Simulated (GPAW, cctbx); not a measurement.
# What do these deviations say about the bonding?

TeRh, P6_3/mmc (no. 194), a = 3.4781 Å, b = 3.4781 Å, c = 7.6498 Å, α = 90.00°, β = 90.00°, γ = 120.00°.

```csv
atom,mult.,x,y,z
Te1,2,0,0,0
Rh1,2,1/3,2/3,1/4
```

The structure was built from the NiAs structure type, with a starting volume within about 10 % of a database entry's, and then relaxed; it need not be the stable form.

Absolute values of the static structure factors of the conventional cell from DFT (PBE, GPAW) against free spherical atoms, in electrons:

```csv
hkl,d (Å),free atoms,crystal
002,3.825,12.14,11.85
100,3.012,49.62,49.55
101,2.803,64.59,64.55
102,2.366,117.30,117.14
103,1.946,56.91,56.68
004,1.912,141.43,141.09
110,1.739,136.00,135.84
104,1.615,40.98,41.02
112,1.583,10.75,10.88
200,1.506,39.84,39.81
```

**Question.** Which way does charge move, and which reflections show it best?

Project each element's phase sum on the total phase. At low angle |F| should rise if density moves to atoms that scatter in phase and fall if it moves to atoms that scatter against it.

| hkl | Te in phase | Rh in phase | change (e) | (%) |
| --- | --- | --- | --- | --- |
| 002 | +2.0 | -2.0 | -0.29 | -2.4 |
| 100 | +2.0 | -1.0 | -0.06 | -0.1 |
| 101 | 0.0 | +1.7 | -0.03 | -0.1 |
| 102 | +2.0 | +1.0 | -0.16 | -0.1 |
| 103 | 0.0 | +1.7 | -0.23 | -0.4 |
| 004 | +2.0 | +2.0 | -0.34 | -0.2 |
| 110 | +2.0 | +2.0 | -0.17 | -0.1 |
| 104 | +2.0 | -1.0 | +0.03 | +0.1 |

Low-angle reflections that set elements apart and change by more than 0.05 e: 002, 100 and 103. The real-space density gives Voronoi charges Te +0.14, Rh -0.14 e. The signs that these charges predict hold for 002 and 100 and fail for 103, so the simple rule can't give the direction here. The reflections see the density near the nuclei and the atoms' change of size and shape; Voronoi cells count what crosses the midplanes.

Measured cost of the runs behind these results (TeRh), on shared hosts:

| program | run | level | atoms | k-mesh | cutoff | hardware | wall time |
| --- | --- | --- | --- | --- | --- | --- | --- |
| GPAW | relaxation | PBE | 4 | 5×5×3 | 570 eV | 4 MPI ranks of Arm Neoverse N1 | 97 s |
| GPAW | SCF and density | PBE | 4 | 8×8×3 | 450 eV | 4 MPI ranks of Arm Neoverse N1 | 19 s |
| cctbx | structure factors | – | – | – | – | 1 thread of Arm Neoverse N1 | 0.43 s |

Each time is that of one step. Some steps read the files of earlier runs, which need not all be listed here.

[Outputs are excerpts: Python notices, other lines and further rows are left out; steps that failed or that the build refused (PBEsol, TPSS) are not shown.]

[Logs are printed without paths, hosts, clocks, repeated set-up lines and the standing remarks that a program may print on its own settings, such as how far it seeks lower states.]
